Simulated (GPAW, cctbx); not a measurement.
## Bonding in HfCo as X-rays see it

Aim: compute the bonding part of the density of HfCo, find which reflections carry it, and see how it biases an ordinary refinement.

The structure was built from the caesium chloride structure type, with a starting volume within about 10 % of a database entry's, and then relaxed; it need not be the stable form. All numbers below are calculated.

## Step 1: Find the equilibrium geometry

The density hangs on the geometry, so cell and atoms are relaxed first, with the symmetry held. The cutoff is set higher than for the density because stress converges slowly with plane waves.

Settings: GPAW 26.7.0, PBE, 570 eV, 6×6×6 k-points, Fermi–Dirac width 0.1 eV, spin-polarised, BFGS to 0.03 eV/Å.

```text
cell
1.0
     3.074678795    0.000000000    0.000000000
     0.000000000    3.074678795    0.000000000
     0.000000000    0.000000000    3.074678795
Hf Co
1 1
Direct
0.000000000 0.000000000 0.000000000
0.500000000 0.500000000 0.500000000
```

```console
$ OMP_NUM_THREADS=1 mpirun -n 4 gpaw python run.py > gpaw.log
```

```text
BFGS:    0      -16.480299        1.325464
BFGS:    1      -16.545899        0.790747
BFGS:    2      -16.588583        0.050825
BFGS:    3      -16.589326        0.002275
cell  3.1507 3.1507 3.1507  90.00 90.00 90.00
volume 31.277 A^3, largest force 0.000 eV/A, largest stress 0.02 GPa
```

After 3 steps the volume has changed by +7.6 % and the energy by -0.109 eV; the largest stress left is 0.02 GPa. It took 26 s on 4 cores of Arm Neoverse V1 (shared host), peak memory 0.76 GiB.

Relaxed structure: Pm-3m (no. 221), a = 3.1507 Å, b = 3.1507 Å, c = 3.1507 Å, α = 90.00°, β = 90.00°, γ = 90.00°.

| atom | mult. | x | y | z |
| --- | --- | --- | --- | --- |
| Hf1 | 1 | 0 | 0 | 0 |
| Co1 | 1 | 1/2 | 1/2 | 1/2 |

## Step 2: The all-electron density

X-rays see the whole electron density, so the PAW density is rebuilt with its core regions. Subtracting spherical free atoms from the same code cancels the cores and leaves the deformation density Δρ, the part due to bonding.

Settings: PBE, 450 eV, 7×7×7 k-points, Fermi–Dirac width 0.1 eV, spin-polarised; primitive cell of 2 atoms.

```console
$ OMP_NUM_THREADS=1 mpirun -n 4 gpaw python run.py > gpaw.log
```

```text
|iter:   1|       0s |  -17.077329 | +0.16 |       |  +2.0042|
|iter:   2|       0s |  -16.538587 | -1.62 | -0.77 |  +1.9308|
|iter:   3|       0s |  -16.347322 | -2.06 | -0.92 |  +1.7612|
...
|iter:  12|       3s |  -16.391610c| -6.38 | -3.82 |  +0.7193|
|iter:  13|       3s |  -16.391582c| -7.01 | -4.10c|  +0.7173|
|iter:  14|       3s |  -16.391583c| -7.89c| -4.76c|  +0.7172|
```

```text
grid (32, 32, 32)  electrons 99.000  moved by bonding 0.521 e
deformation density beyond 0.5 A of the nuclei: max 0.333, min -0.320 e/A^3
atom        x       y       z   Voronoi charge  moment
Hf1    0.0000  0.0000  0.0000      0.324      -0.06
Co2    0.5000  0.5000  0.5000     -0.324       0.82
mean inner potential of superposed free atoms 29.745 V
total magnetic moment 0.717 muB
```

Deformation density in a plane through the shortest contact of the Hf atom at the origin, in 0.01 e/Å³ (clipped at ±99); x from -1.6 to 4.3 Å, y from 2.4 down to -2.4 Å:

```text
  .   0  -4   2   5  17   .   .   9   4   0  -4  -1   .   .  -1
 -3  -7  -4   2   3   5  20 -15  -3   2   1  -4  -2   1  -4  -7
 -6  -6  -2   1   2   3   4   1   1   3   2   0  -3  -4  -7  -5
  0  -1  -3  -3  -2   0   1   2   3   3   2   2   2   1  -1  -2
  2  -1  -6  -8  -3  -3  -3   1   3   0  -3   4   6   2   2  -1
  2  -1  -6  -3   .   0  -4  -1   2   1 -25   .  13   4   2  -2
  3  -1  -2   .   .   .  -1  -1   3   8   .   .   .   8   2  -2
  2  -1  -4   0   .  -4  -5  -1   2   4  15   . -20   2   2  -2
  3   1  -3  -4  -3  -8  -6  -1   2   3   6   3  -3   1   3   0
  3   3   2   0  -2  -3  -3  -2  -1   1   2   2   2   3   3   2
  1   0   4   3   2   1  -2  -6  -6  -4  -3   0   2   3   1   1
 -2 -15  20   6   3   2  -3  -7  -4   1  -3  -4   1   2  -4 -14
  8   .   .  20   6   2  -3   0   .   .   0  -4   1   4  10   .
```

Atoms in or within 0.15 Å of the plane: Hf (0.0, 0.0), Co (2.7, 0.0) Å. Dots mark points within about 0.45 Å of a nucleus; large values next to them are atomic features.

Co gains most (-0.32 e) and Hf loses most (+0.32 e), as electronegativity suggests. Along the shortest contact from the Hf atom at the map's origin, Hf–Co at 2.73 Å, Δρ is +0.01 e/Å³ at the midpoint; the highest value on the line, +0.34, lies at the edge of the range, 0.5 Å from Co, and is an atomic rather than a bond feature: little piles up between the atoms. At the midpoints of other shortest contacts it is -0.02 (Hf–Hf, 3.15 Å) and +0.03 (Co–Co, 3.15 Å) e/Å³. Point values carry grid noise of about 0.01 e/Å³. The cell's moment is 0.72 μB; the largest inside an atomic sphere is 0.82 μB. The run needed 14 iterations, 8.4 s.

## Step 3: Structure factors

The Fourier components of Δρ, added to those of the free atoms, give the static X-ray structure factors; the Mott–Bethe relation turns them into the Fourier components V of the potential that fast electrons feel.

```text
static structure factors of the conventional cell: F in electrons, V (Mott-Bethe) in volts
   h  k  l      d  |F| table  |F| free   |F| DFT   change   |V| free  |V| DFT  change %
   0  1  0  3.1507    41.118    41.121    40.857   -0.264     5.642    6.027      6.8
   0  1  1  2.2279    79.445    79.232    79.164   -0.067    14.379   14.428      0.3
   1  1  1  1.8191    37.244    37.220    37.299    0.078     3.773    3.735     -1.0
   0  2  0  1.5754    70.080    69.874    69.818   -0.056    10.593   10.613      0.2
   0  2  1  1.4090    34.499    34.466    34.523    0.057     3.065    3.048     -0.5
   1  2  1  1.2863    63.382    63.269    63.320    0.051     8.663    8.651     -0.1
   0  2  2  1.1139    58.292    58.219    58.235    0.016     7.416    7.413     -0.0
   1  2  2  1.0502    30.659    30.598    30.574   -0.024     2.328    2.332      0.2
   0  3  0  1.0502    30.659    30.598    30.662    0.064     2.328    2.318     -0.4
   0  3  1  0.9963    54.264    54.198    54.113   -0.085     6.518    6.530      0.2
   1  3  1  0.9500    29.218    29.129    29.144    0.015     2.099    2.097     -0.1
   2  2  2  0.9095    50.970    50.900    50.933    0.032     5.831    5.827     -0.1
```

The largest X-ray change is -0.26 e on 010, 0.6 % of |F|. For electrons V goes as (Z − F)/g², so a change of F counts against Z − F, which is small at low angle and wherever the atoms' terms cancel: |V| of 010 moves by +6.8 % (5.64 to 6.03 V) against -0.6 % in |F|. The last three rows still change by up to 0.09 e, so the effect has not died out in this range. The tabulated Hartree–Fock atoms differ from the free DFT atoms by up to 0.21 e, so the choice of reference atom matters too.

## Step 4: Which functional?

The same geometry is run with other functionals, to see whether the bonding signal is larger than the spread between approximations. Free atoms are LDA for LDA and PBE otherwise; meta-GGAs and hybrids keep PBE cores. Any other changed setting is in the row's label.

| run | ΔF 010 (e) | ΔF 031 (e) | ΔF 111 (e) | q(Co) (e) | moved (e) | time |
| --- | --- | --- | --- | --- | --- | --- |
| PBE | -0.264 | -0.085 | +0.078 | -0.324 | 0.521 | 8.4 s |
| LDA | -0.277 | -0.077 | +0.067 | -0.328 | 0.470 | 7.5 s |
| revPBE | -0.263 | -0.089 | +0.081 | -0.325 | 0.534 | 8.6 s |
| r2SCAN | -0.254 | -0.105 | +0.108 | -0.337 | 0.640 | 14 s |
| PBE 300 eV | -0.262 | -0.076 | +0.081 | -0.323 | 0.520 | 7.8 s |
| PBE 650 eV | -0.266 | -0.085 | +0.077 | -0.324 | 0.513 | 11 s |
| PBE 3×3×3 | -0.251 | -0.091 | +0.070 | -0.306 | 0.518 | 6.3 s |
| PBE 1×1×1 (unsound) | -0.139 | -0.046 | -0.262 | -0.074 | 0.823 | 5.3 s |

At the base's settings ΔF(010) spans -0.277 to -0.254 e, a spread of 9 % of the PBE value; over the three listed reflections the spread is at most 53 %, so the sign holds and the size hangs on the functional. The magnetic state differs between the runs (cell moments PBE 0.72, LDA 0.42, revPBE 0.76, r2SCAN 0.94, PBE 300 eV 0.71, PBE 650 eV 0.71, PBE 3×3×3 0.98 μB), and that enters the spread. The run marked unsound (k-mesh far too coarse) misses ΔF(010) by 0.125 e. Times are from shared hosts.

## Step 5: Refining ordinary atoms against data with bonding

Routine crystallography fits spherical atoms. To see the bias, intensities are simulated from tabulated atoms plus the DFT change ΔF, so that bonding alone can misfit (1020 reflections of the full sphere, merged to the counts below, to 0.5 Å, 1 % proportional noise plus counting noise, assumed isotropic U as listed, Δρ smeared by the mean U) and refined with cctbx over different ranges.

| range | data | R1 | GooF | U Hf1 (true 0.0032) | U Co1 (true 0.0047) | largest shift (Å) | Δρ max, min (e/Å³) |
| --- | --- | --- | --- | --- | --- | --- | --- |
| all data | 44 | 0.0015 | 1.07 | 0.0032 | 0.0047 | 0.0000 | 0.23, -0.31 |
| low resolution, d > 0.84 | 14 | 0.0015 | 1.21 | 0.0032 | 0.0047 | 0.0000 | 0.08, -0.10 |
| high order, d < 0.75 | 27 | 0.0012 | 0.99 | 0.0032 | 0.0047 | 0.0000 | 0.16, -0.24 |
| occupancies free, d > 0.7 | 21 | 0.0015 | 1.09 | 0.0032 | 0.0048 | 0.0000 | 0.09, -0.14 |

With all data GooF is 1.07, so at this noise the bonding hardly shows; the top residual peak, near noise level, lies 0.53 Å from Co and 2.20 Å from Hf. No U is off by more than 3 s.u. at low resolution. Symmetry fixes every coordinate, so the shifts are zero by construction. With Hf1 held at 1 and the scale free, the other occupancies refine to Co1 1.000(0.003), within three s.u. of full.

## Step 6: Answer

Bonding moves 0.52 e in the primitive cell of HfCo and changes the structure factors of the conventional cell in the table above by at most 0.26 e (010, 0.6 %). The shortest bond, Hf–Co, has Δρ = +0.01 e/Å³ at its midpoint. At the base's settings ΔF(010) spans -0.277 to -0.254 e, a spread of 9 % of the PBE value; over the three listed reflections the spread is at most 53 %, so the sign holds and the size hangs on the functional. With all data GooF is 1.07, so at this noise the bonding hardly shows. Limits: static density, frozen cores, no spin–orbit coupling; a ferromagnetic start is the only order tried, and the real ground state may be antiferromagnetic or insulating.

[Outputs are excerpts: Python notices, other lines and further rows are left out; steps that failed or that the build refused (PBEsol, TPSS) are not shown.]

[Logs are printed without paths, hosts, clocks, repeated set-up lines and the standing remarks that a program may print on its own settings, such as how far it seeks lower states.]
